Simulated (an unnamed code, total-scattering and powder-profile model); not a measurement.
**Cell from a noisy scan: Li2SnP2**

Simulated profile: kinematic lines, pseudo-Voigt shape with a Gaussian part from the instrument and a Lorentzian part 0.9λ/(D cos θ) + 4ε tan θ from the sample; no absorption or asymmetry.

Set-up: Cu Kα1+Kα2 X-rays, λ = 1.5406 Å (Kα1); 5° to 70° in steps of 0.013°; instrument width H² = U tan²θ + V tan θ + W with U = 0.00604, V = -0.0012, W = 0.0105 deg²; strongest peak 3000 counts, Poisson noise, background 5 % of it at low angle. The phase is pure Li2SnP2. The structure is made up (other elements in a known structure type) and was relaxed with DFT (PBEsol) in that symmetry; it need not be stable. Peaks picked from the smoothed scan:

| 2θ (°) | height | FWHM (°) |
| --- | --- | --- |
| 13.309 | 100.0 | 0.161 |
| 26.396 | 26.6 | 0.177 |
| 26.798 | 4.7 | 0.134 |
| 29.675 | 89.4 | 0.181 |
| 37.962 | 56.8 | 0.208 |
| 40.654 | 3.5 | 0.238 |
| 46.581 | 23.0 | 0.229 |
| 48.657 | 16.4 | 0.213 |
| 49.125 | 20.7 | 0.245 |
| 54.468 | 3.8 | 0.429 |
| 55.182 | 3.3 | 0.253 |
| 56.197 | 11.2 | 0.249 |
| 61.596 | 10.4 | 0.282 |
| 62.199 | 5.1 | 0.185 |
| 63.523 | 4.6 | 0.300 |

Picked widths are read at half the prominence, so those of peaks with close neighbours or at the end of the range are artefacts. Each line has a Kα2 partner, which isn't picked apart here.

Q: What cell do the peaks give, and how far can it be trusted?

On hexagonal axes (1/d² = 4(h² + hk + k²)/(3a²) + l²/c²) the peaks free of neighbours at other d are 13.309° = 001, 29.675° = 011, 37.962° = 012, 40.654° = 003, 46.581° = 110, 55.182° = 004, 56.197° = 201, 61.596° = 202, 62.199° = 104, 63.523° = 113. Least squares on the picked positions gives a = 3.8960 Å, c = 6.6514 Å, r.m.s. 0.0076° in 2θ. The other picked peaks are weak, overlap or lie at the end of the range, and are left out of the fit. Where Kα1 and Kα2 aren't resolved the maximum lies above the Kα1 position, which biases the cell low.

The simulation used a = 3.8972 Å, c = 6.6510 Å in P-3m1, with crystallites of 100 nm; 16 lines above 0.2 % of the strongest lie in the range and 15 maxima were picked. The fitted edges miss the true ones by up to 0.0011 Å.

In the true structure no condition holds for general hkl: the lattice is primitive. The space group sets no further condition on zones or rows. Absences alone leave P3, P-3, P312, P321, P3m1, P31m, P-31m, P-3m1, P6, P-6, P6/m, P622, P6mm, P-6m2, P-62m and P6/mmm; intensities must choose among them.

The run (unnamed code, cell relaxation, PBEsol, Li2SnP2, 5 atoms, k-mesh 8×8×4, cutoff 420 eV) took 6.9 s on 4 threads of Arm Neoverse V1, shared host.

[A formula made up here can match a known compound.]
